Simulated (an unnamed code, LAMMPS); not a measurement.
# How settings change the result for aqueous Rb+ and HSO4-, 0.9 mol of salt per kg of water at 360 K (184 atoms), part 3 of 4

One fixed geometry of aqueous Rb+ and HSO4-, 0.9 mol of salt per kg of water at 360 K (184 atoms) is solved on a ladder of settings. A setting counts as converged where the r.m.s. difference of forces stays under 1 % of the r.m.s. force.

unnamed code; Kohn-Sham DFT, PBE+D4, PAW (set soft_2), plane waves.

The cell: 63 O, 1 S, 119 H and 1 Rb. The network of contacts between molecules at the start is that of the classical potential that made the cell. The density was typed from a rule of thumb and may lie off the real one at this temperature. Only the Γ point is sampled in the main run, in a cell whose shortest periodic width is 12 Å.

So far. Step 6 (Cutoff 250 eV): Forces differ from the reference by 150 meV/Å r.m.s., 24 % of their size, far over a tolerance of 1 %; the energy by +689 meV/atom, the pressure by -1.1 GPa and the gap by -0.13 eV. The setting is coarser than the default on purpose. Step 7 (Support functions medium): Forces differ from the reference by 12 meV/Å r.m.s., 2.0 % of their size, over a tolerance of 1 %; the energy by -5.8 meV/atom and the pressure by -0.082 GPa.

## 8. Charge -1 (smearing 0.025 eV, spin polarised)

One electron is added with the atoms held, which probes the frontier levels; spin is allowed. Besides, the occupations change to fermi-dirac smearing of 0.025 eV.

This step: Kohn-Sham DFT, PBE+D4, PAW (set soft_2), plane waves (unnamed code).

Contents of input.yaml:

```yaml
crystal:
  lattice:
    - [12.28287, 0.0, 0.0]
    - [0.0, 12.28287, 0.0]
    - [0.0, 0.0, 12.28287]
  atoms:
    [... the 184 atom lines of step 3 ...]
total_charge: -1
kpoints:
  mp_grid: { grid: [1, 1, 1] }
hamiltonian:
  xc: pbe
  dispersion: d4
scf:
  occupations: { method: fermi_dirac, width: 0.025 }
  lower_state_search: "off"
output:
  forces: true
  stress: true
  populations: intrinsic
  dos:
    method: { smearing: { sigma: 0.15 } }
    de: 0.1
    projected: { site_lists: { H: [H], O: [O], Rb: [Rb], S: [S] } }
  eigenvalues: true
  write_density: true
  write_potential: true
  volumetric_format: npy
magnetization:
  spin_polarized: true
```

Command:

```bash
$ dft run input.yaml --threads 8 --pin off --max-ram 15872MiB --backend cpu --events-out ev --progress --plain --runs-dir out
```

Numbers of over 12 decimals in the logs are rounded to 6 here.

The log of the run:

```text
[...]
Crystal: 184 atoms, lattice volume = 1853.103 Å³
Basis set: ecut = 420 eV, 36257 PW (Γ), exchange–correlation on 180×180×180 points (8 copies of the dense FFT grid, shifted against one another)
Bands: 441, of which v1, the nominal top of the filled ones, is band 257 counted from 1 (256 counted from 0)
Symmetry: 1 space group operations
[...]
k-points: 1
[...]
SCF iter   1: F=—  HF=-41889.421287 eV  |F-HF|=—  |Δ(HF+E_count)|=         —  Δρ=5.43e-2 (↑5.43e-2 ↓5.43e-2)  dr2=2.02e2  dr2_m=0.00e0  M=0.000 μB ∫|m|=0.000 μB  β_m=0.30  ethr=3.10e-3  ⟨swp⟩=6.0  Hψ=2102  notcnv=0  defer=91
[...]
spin=Collinear: Resta preconditioning applied to the charge; magnetization (m = ρ↑ − ρ↓) channel mixes plain (no charge-response kernel on spin).
SCF iter   2: F=—  HF=-41840.823080 eV  |F-HF|=—  |Δ(HF+E_count)|=    4.86e1  Δρ=2.62e-2 (↑2.62e-2 ↓2.62e-2)  dr2=4.24e1  dr2_m=0.00e0  M=0.000 μB ∫|m|=0.000 μB  β_m=0.40  ethr=3.10e-3  ⟨swp⟩=3.0  Hψ=775  notcnv=0  defer=178
SCF iter   3: F=—  HF=-41831.242449 eV  |F-HF|=—  |Δ(HF+E_count)|=    9.58e0  Δρ=1.23e-2 (↑1.23e-2 ↓1.23e-2)  dr2=5.72e0  dr2_m=0.00e0  M=0.000 μB ∫|m|=0.000 μB  β_m=0.63  ethr=3.10e-3  ⟨swp⟩=3.0  Hψ=532  notcnv=0  defer=178
[...]
SCF iter  12: F=—  HF=-41830.334574 eV  |F-HF|=—  |Δ(HF+E_count)|=   2.52e-6  Δρ=2.06e-6 (↑2.06e-6 ↓2.06e-6)  dr2=2.88e-7  dr2_m=0.00e0  M=0.000 μB ∫|m|=0.000 μB  β_m=0.68  ethr=7.15e-10  ⟨swp⟩=3.0  Hψ=521  notcnv=0  defer=178
SCF iter  13: F=-41830.334574 eV  HF=-41830.334574 eV  |F-HF|=6.61e-8  |Δ(HF+E_count)|=   5.47e-7  Δρ=5.97e-7 (↑5.97e-7 ↓5.97e-7)  dr2=2.99e-8  dr2_m=0.00e0  M=0.000 μB ∫|m|=0.000 μB  ethr=1.95e-11  ⟨swp⟩=20.0  Hψ=4017  notcnv=0
SCF 1 converged in 13 iterations: F = -41830.334574 eV  dr2 = 2.99e-8
[...]
SCF converged after 13 iterations
Magnetization: 0.0000 μB (256.5000 up, 256.5000 down)
Absolute magnetization: 0.0000 μB (∫|ρ↑−ρ↓|)
[...]
Per-site moments (μB) at R_I (Å): [(0.0, 0.400363), (0.0, 0.589754), (0.0, 0.589754), (0.0, 0.592022), (0.0, 0.592744), (0.0, 0.400363), (0.0, 0.412490), (0.0, 0.412490), [...]
Free energy (F): -41830.334574 eV
[...]
Internal energy: -41830.299917 eV  (E = F + TS)
E sigma→0 (E₀):  -41830.317246 eV
Entropy (-TS):   -0.034657 eV (-0.188 meV/atom)
Fermi energy:    2.093278 eV
[...]
Σ components = -41830.334574   (vs F -41830.334574, Δ=0.00e0)
--- Forces (eV/Å), atoms counted from 1 ---
  atom   1  O     -1.48100127     0.31406094    -1.09491627
  atom   2  S     -0.41596927     2.98973954     0.36577351
  atom   3  O     -1.91375020    -1.26346676     0.27273146
  atom   4  O      1.04488827    -1.41921470     1.72791359
[...]
atom 184  Rb    -0.43718457     0.19126640     0.08653270
  max |Σ_I F_I| component: 7.29e-5 eV/Å
--- Stress (GPa, compression-positive) ---
       -1.775366       0.033073      -0.467469
        0.033073      -0.566296      -0.102633
       -0.467469      -0.102633      -1.200349
  P = ⅓ Tr σ = -1.1807 GPa (-11.807 kbar)
--- Band table (eV) ---
[...]
--- intrinsic populations: 184 sites ---
  site symbol       q [e]    m [muB]
     0      O      6.8068     0.0000
     1      S      3.5087     0.0000
     2      O      6.8772     0.0000
[...]
183     Rb      8.2163     0.0000
  spilling = -0.000000 (of n_electrons = 513.000000)
```

Wall time 17 s (8 threads of Intel Xeon Platinum 8488C (Sapphire Rapids), shared host); peak memory 4.2 GiB; 2.1 min of CPU time.

The program notes that spin was on with no starting moments.

Keys that differ from the reference: magnetization.spin_polarized = true, scf.lower_state_search = "off", scf.occupations.method = "fermi_dirac", scf.occupations.width = 0.025 and total_charge = -1.

Forces differ from the reference by 49 meV/Å r.m.s., 7.9 % of their size. The charged cell sits on a uniform background, and 2 levels, counted over both spins, are partly filled, with a moment of 0.00 μB; smearing, self-interaction or a start without moments can each leave the charge so.

The run gave:

| Quantity | Value |
| --- | --- |
| free energy | -41830.3346 eV |
| free energy per atom | -227.3388 eV/atom |
| SCF cycles | 13 |
| pressure | -1.181 GPa |
| r.m.s. force component | 0.5919 eV/Å |
| longest force | 3.041 eV/Å |
| Fermi energy | 2.093 eV |
| levels partly filled by over 2 per cent | 2 |

Length of the force by element and coordination:

| element | coordination | atoms | mean length of the force (eV/Å) | spread | least | most |
| --- | --- | --- | --- | --- | --- | --- |
| H | all | 119 | 0.997 | 0.296 | 0.279 | 2.09 |
| O | all | 63 | 0.813 | 0.465 | 0.137 | 2.47 |
| O | 1 | 2 | 2.03 | 0.440 | 1.59 | 2.47 |
| O | 2 | 55 | 0.743 | 0.395 | 0.137 | 2.31 |
| O | 3 | 6 | 1.06 | 0.423 | 0.588 | 1.87 |
| Rb | all | 1 | 0.485 | 0 | 0.485 | 0.485 |
| S | all | 1 | 3.04 | 0 | 3.04 | 3.04 |

Intrinsic-atomic-orbital charges by element and coordination:

| element | coordination | atoms | mean charge (e) | spread | least | most |
| --- | --- | --- | --- | --- | --- | --- |
| H | all | 119 | 0.375 | 0.0106 | 0.353 | 0.413 |
| O | all | 63 | -0.776 | 0.0386 | -0.893 | -0.702 |
| O | 1 | 2 | -0.872 | 0.0211 | -0.893 | -0.851 |
| O | 2 | 55 | -0.771 | 0.0338 | -0.877 | -0.702 |
| O | 3 | 6 | -0.788 | 0.0401 | -0.821 | -0.722 |
| Rb | all | 1 | 0.784 | 0 | 0.784 | 0.784 |
| S | all | 1 | 2.49 | 0 | 2.49 | 2.49 |

Density of states as counts of states in windows of 1 eV (from the Fermi level), total and the larger projections:

| from (eV) | to (eV) | total up | total down | O p | H s | O s |
| --- | --- | --- | --- | --- | --- | --- |
| -18 | -15 | 0.0 | 0.0 | 0.0 | 0.0 | 0.0 |
| -15 | -14 | 1.0 | 1.0 | 0.9 | 0.2 | 0.5 |
| -14 | -13 | 0.6 | 0.6 | 0.8 | 0.2 | 0.1 |
| -13 | -12 | 4.5 | 4.5 | 4.4 | 1.6 | 0.3 |
| -12 | -11 | 25.1 | 25.1 | 32.2 | 13.6 | 0.3 |
| -11 | -10 | 32.4 | 32.4 | 44.9 | 17.9 | 0.7 |
| -10 | -9 | 3.3 | 3.3 | 4.8 | 1.4 | 0.3 |
| -9 | -8 | 12.8 | 12.8 | 20.4 | 2.5 | 2.3 |
| -8 | -7 | 22.7 | 22.7 | 37.1 | 3.4 | 4.1 |
| -7 | -6 | 23.6 | 23.6 | 41.1 | 2.0 | 3.3 |
| -6 | -5 | 36.8 | 36.8 | 71.2 | 0.6 | 0.9 |
| -5 | -4 | 28.1 | 28.1 | 55.2 | 0.3 | 0.1 |
| -4 | -3 | 1.0 | 1.0 | 2.0 | 0.0 | 0.0 |
| -3 | -1 | 0.0 | 0.0 | 0.0 | 0.0 | 0.0 |
| -1 | 0 | 0.7 | 0.7 | 0.1 | 0.8 | 0.3 |
| 0 | 1 | 1.1 | 1.1 | 0.2 | 1.3 | 0.4 |
| 1 | 2 | 6.7 | 6.7 | 1.4 | 7.3 | 2.1 |
| 2 | 3 | 11.9 | 11.9 | 2.5 | 12.3 | 3.2 |
| 3 | 4 | 12.6 | 12.6 | 2.6 | 11.5 | 2.4 |
| 4 | 5 | 21.2 | 21.2 | 4.4 | 15.4 | 2.5 |

Between -26 and -18 eV lie 124 more states.

The levels nearest the highest filled one (over half full), pooled over k-points and spins:

| level less the highest filled one (eV) | occupation |
| --- | --- |
| -0.405 | 1 |
| -0.405 | 1 |
| -0.364 | 1 |
| -0.364 | 1 |
| 0 | 1 |
| 0 | 1 |
| 3.78 | 0.5 |
| 3.78 | 0.5 |
| 4.76 | 0 |
| 4.76 | 0 |
| 5.08 | 0 |
| 5.08 | 0 |

Valence density in the ab plane at fractional z = 0.185, with atoms of O and S and H within 0.2 Å of it. It is the smooth field of the valence electrons, not physical close to the nuclei.

Ten steps, logarithmic in the rise over the least value, from '0' (0.0 e/Å³) to '9' (6.2 e/Å³), each cell a mean:
```
46764321000013677763114899863110012
34543100000012566642114688742100012
22221100001111233322234566643100001
12343211011110000113566655553210000
13677531112221000024787666653200000
13677531123442000013565444442100000
02355321013431000012222212222110000
00111100001110000134321001234432100
00000000000000001356531001357875200
00000000000000002467642001369985310
00000000000000001345431001247764100
00000000000122100122110000123321000
11122222112333210000000001111000001
12455665423443100000000122211000001
12577877523332100000001246521000000
01346764211111100000002356521000000
00123322100111110000001234310000000
00000000001245443200000111100000000
00000000002579876310000111000000000
00000000012589974200001111001232100
00000011111357642100001111113676421
11000123321122221100000111125898753
23332233321001344431001222234687663
35664333210013567653113577653343322
```
Columns run along a (12.3 Å), rows up along b (12.3 Å). Atoms in or near the plane, at fractional coordinates: O at (0.71, 0.96), S at (0.72, 0.84), H at (0.08, 0.40), H at (0.21, 0.40), O at (0.38, 0.19), H at (0.46, 0.22), H at (0.73, 0.37), H at (0.94, 0.07), O at (0.83, 0.60).

Electrostatic potential energy in the ab plane at fractional z = 0.185, with atoms of O and S and H within 0.2 Å of it. With pseudopotentials it is smooth inside the atoms' cores, unlike the true potential.

Ten even steps from '0' (-39 eV) to '9' (5 eV), each cell a mean:
```
86469999999998300047999300147999999
88899999999998632368998510478999998
89999999999999888889998521268999999
99989999999999999999755200037999999
99735899999999999999523300058999999
99633799997568999999877765688999999
99988999997568999998899998899999999
99999999999899999988899999988889999
99999999999999999976799999973138999
99999999999999999964699999960007999
99999999999999999988999999996469999
99999999999988899999999999999999999
99999999999988899999999999999999999
98557665699999999999999998899999999
98212121489999999999999962489999999
99887578899999999999999973689999999
99999999999999999999999998999999999
99999999999998877899999999999999999
99999999999831111799999999999999999
99999999999710047899999999999999999
99999999999975689999999999999756899
99999999999999999999999999998200458
99999999999999876789999999888633316
98679878999998520168999854547999888
```
Columns run along a (12.3 Å; values clipped at the 3rd and 97th percentile), rows up along b (12.3 Å). Atoms in or near the plane, at fractional coordinates: O at (0.71, 0.96), S at (0.72, 0.84), H at (0.08, 0.40), H at (0.21, 0.40), O at (0.38, 0.19), H at (0.46, 0.22), H at (0.73, 0.37), H at (0.94, 0.07), O at (0.83, 0.60).

## 9. Accuracy high

The program's preset is set to high. The cutoff stays at 420 eV, so this doesn't test the plane-wave basis.

input.yaml, the sections that differ from step 8:

```yaml
scf:
  occupations: { method: gaussian, width: 0.05 }
output:
  forces: true
  stress: true
  populations: true
  dos:
    method: { smearing: { sigma: 0.08 } }
    de: 0.1
    projected: { site_lists: { H: [H], O: [O], Rb: [Rb], S: [S] } }
  eigenvalues: true
accuracy: high
# crystal, kpoints, hamiltonian: as in step 8
# total_charge: removed
# magnetization: removed
```

The log of the run:

```text
[...]
Crystal: 184 atoms, lattice volume = 1853.103 Å³
Basis set: ecut = 420 eV, 36257 PW (Γ), exchange–correlation on 192×192×192 points (8 copies of the dense FFT grid, shifted against one another)
Bands: 440, of which v1, the nominal top of the filled ones, is band 256 counted from 1 (255 counted from 0)
Symmetry: 1 space group operations
[...]
k-points: 1
[...]
SCF iter   1: F=—  HF=-41832.484021 eV  |F-HF|=—  |Δ(HF+E_count)|=         —  Δρ=3.26e-3  dr2=2.60e-1  ethr=1.77e-3  ⟨swp⟩=7.0  Hψ=2092  notcnv=0  defer=71
[...]
SCF iter  10: F=—  HF=-41832.321001 eV  |F-HF|=—  |Δ(HF+E_count)|=   1.86e-8  Δρ=1.01e-6  dr2=1.54e-8  ethr=1.05e-11  ⟨swp⟩=2.0  Hψ=519  notcnv=0
SCF iter  11: F=-41832.321001 eV  HF=-41832.321001 eV  |F-HF|=2.11e-10  |Δ(HF+E_count)|=   1.90e-9  Δρ=2.92e-7  dr2=1.25e-9  ethr=1.00e-12  ⟨swp⟩=3.0  Hψ=1342  notcnv=0
SCF 1 converged in 11 iterations: F = -41832.321001 eV  dr2 = 1.25e-9
[...]
SCF converged after 11 iterations
Free energy (F): -41832.321001 eV
[...]
Internal energy: -41832.321001 eV  (E = F + TS)
E sigma→0 (E₀):  -41832.321001 eV
Fermi energy:    0.260142 eV
[...]
Σ components = -41832.321001   (vs F -41832.321001, Δ=0.00e0)
--- Forces (eV/Å), atoms counted from 1 ---
  atom   1  O     -1.45878558     0.18884344    -1.05161014
  atom   2  S     -0.49209821     3.25276386     0.16966806
  atom   3  O     -1.81226777    -1.33792702     0.32117483
  atom   4  O      1.03022629    -1.52347568     1.75909034
[...]
atom 184  Rb    -0.45315069     0.21981435     0.05401399
  max |Σ_I F_I| component: 2.16e-5 eV/Å
--- Stress (GPa, compression-positive) ---
       -1.927826       0.044070      -0.479423
        0.044070      -0.672542      -0.126081
       -0.479423      -0.126081      -1.366627
  P = ⅓ Tr σ = -1.3223 GPa (-13.223 kbar)
--- Band table (eV) ---
[...]
--- Löwdin populations: 184 sites ---
  site symbol       q [e]
     0      O      6.6786
     1      S      3.4547
     2      O      6.7306
[...]
183     Rb      8.1517
  spilling = 0.011365 (of n_electrons = 512.000000)
```

Wall time 17 s (8 threads); peak memory 2.8 GiB.

Forces differ from the reference by 0.008 meV/Å r.m.s., 0.0013 % of their size, well within a tolerance of 1 %.

## 10. With basis.xc_grid = 3

Changed here: basis.xc_grid = 3.

input.yaml: that of step 9 with these lines changed.

```diff
@@ -19,3 +19,3 @@
   dos:
-    method: { smearing: { sigma: 0.08 } }
+    method: { smearing: { sigma: 0.15 } }
     de: 0.1
@@ -23,2 +23,3 @@
   eigenvalues: true
-accuracy: high
+basis:
+  xc_grid: 3
```

The log of the run:

```text
[...]
Crystal: 184 atoms, lattice volume = 1853.103 Å³
Basis set: ecut = 420 eV, 36257 PW (Γ), exchange–correlation on 270×270×270 points (27 copies of the dense FFT grid, shifted against one another)
Bands: 440, of which v1, the nominal top of the filled ones, is band 256 counted from 1 (255 counted from 0)
Symmetry: 1 space group operations
[...]
k-points: 1
[...]
SCF iter   1: F=—  HF=-41832.484568 eV  |F-HF|=—  |Δ(HF+E_count)|=         —  Δρ=3.26e-3  dr2=2.60e-1  ethr=1.77e-3  ⟨swp⟩=7.0  Hψ=2092  notcnv=0  defer=71
[...]
SCF iter   8: F=—  HF=-41832.321570 eV  |F-HF|=—  |Δ(HF+E_count)|=   1.18e-6  Δρ=6.92e-6  dr2=8.05e-7  ethr=5.97e-10  ⟨swp⟩=3.0  Hψ=568  notcnv=0  defer=177
SCF iter   9: F=-41832.321570 eV  HF=-41832.321570 eV  |F-HF|=5.02e-9  |Δ(HF+E_count)|=   4.87e-8  Δρ=1.77e-6  dr2=5.45e-8  ethr=1.95e-11  ⟨swp⟩=14.0  Hψ=3226  notcnv=0
SCF 1 converged in 9 iterations: F = -41832.321570 eV  dr2 = 5.45e-8
[...]
SCF converged after 9 iterations
Free energy (F): -41832.321570 eV
[...]
Internal energy: -41832.321570 eV  (E = F + TS)
E sigma→0 (E₀):  -41832.321570 eV
Fermi energy:    0.260154 eV
[...]
Σ components = -41832.321570   (vs F -41832.321570, Δ=0.00e0)
--- Forces (eV/Å), atoms counted from 1 ---
  atom   1  O     -1.45874127     0.18884048    -1.05158853
  atom   2  S     -0.49214133     3.25275923     0.16964372
  atom   3  O     -1.81231600    -1.33794079     0.32120612
  atom   4  O      1.03023077    -1.52346647     1.75908535
[...]
atom 184  Rb    -0.45315632     0.21982055     0.05401866
  max |Σ_I F_I| component: 3.22e-5 eV/Å
--- Stress (GPa, compression-positive) ---
       -1.927799       0.044073      -0.479427
        0.044073      -0.672528      -0.126078
       -0.479427      -0.126077      -1.366599
  P = ⅓ Tr σ = -1.3223 GPa (-13.223 kbar)
--- Band table (eV) ---
[...]
--- Löwdin populations: 184 sites ---
  site symbol       q [e]
     0      O      6.6786
     1      S      3.4546
     2      O      6.7306
[...]
183     Rb      8.1517
  spilling = 0.011365 (of n_electrons = 512.000000)
```

Elapsed: 16 s, on 8 threads; peak memory 3.1 GiB.

Forces differ from the reference by 0.003 meV/Å r.m.s., 5.0e-4 % of their size.

## 11. The ladder side by side

Differences are against the plane-wave reference (Kohn-Sham DFT, PBE+D4, PAW (set soft_2), plane waves), whose r.m.s. force component is 0.617 eV/Å. Energies are set beside the reference only for runs with its functional, potentials and electron count. The program adds a Pulay correction for the finite basis to its stress, so pressure follows the cutoff otherwise than in a code without one. Times are for 8 threads of Intel Xeon Platinum 8488C (Sapphire Rapids), shared host. The reference's time includes ELF and grids, which some other runs skip.

| run | Δ force, r.m.s. (meV/Å) | share of r.m.s. force (%) | Δ energy (meV/atom) | Δ pressure (GPa) | Δ gap (eV) | cycles | time | host memory (GiB) |
| --- | --- | --- | --- | --- | --- | --- | --- | --- |
| reference | - | - | - | - | - | 9 | 21 s | 2.7 |
| functional HSE06+D4 | 363 | 58.8 | - | -2.34 | 1.82 | 16 | 3 min | 6.2 |
| k-mesh 2×2×2 | 0.619 | 0.100 | -0.0254 | -0.0024 | 0.001 | 9 | 2.2 min | 12 |
| cutoff 250 eV | 150 | 24.3 | 689 | -1.15 | -0.134 | 11 | 9.4 s | 1.4 |
| support functions medium | 12.3 | 2.00 | -5.84 | -0.0815 | 2.0e-4 | 13 | 88 s | 3.9 |
| charge -1 (smearing 0.025 eV, spin polarised) | 48.8 | 7.92 | - | - | - | 13 | 17 s | 4.2 |
| accuracy high | 0.008 | 0.0013 | 0 | 0 | 0 | 11 | 17 s | 2.8 |
| basis.xc_grid = 3 | 0.003 | 5.0e-4 | -0.0031 | 0 | 0 | 9 | 16 s | 3.1 |

[end of part 3 of 4]

[Logs are printed without paths, hosts, clocks, repeated set-up lines and the standing remarks that a program may print on its own settings, such as how far it seeks lower states.]

[Hosts, paths, dates, database ids (printed as entryN), source tags and the programs' standing remarks are cut or masked in the printed files.]
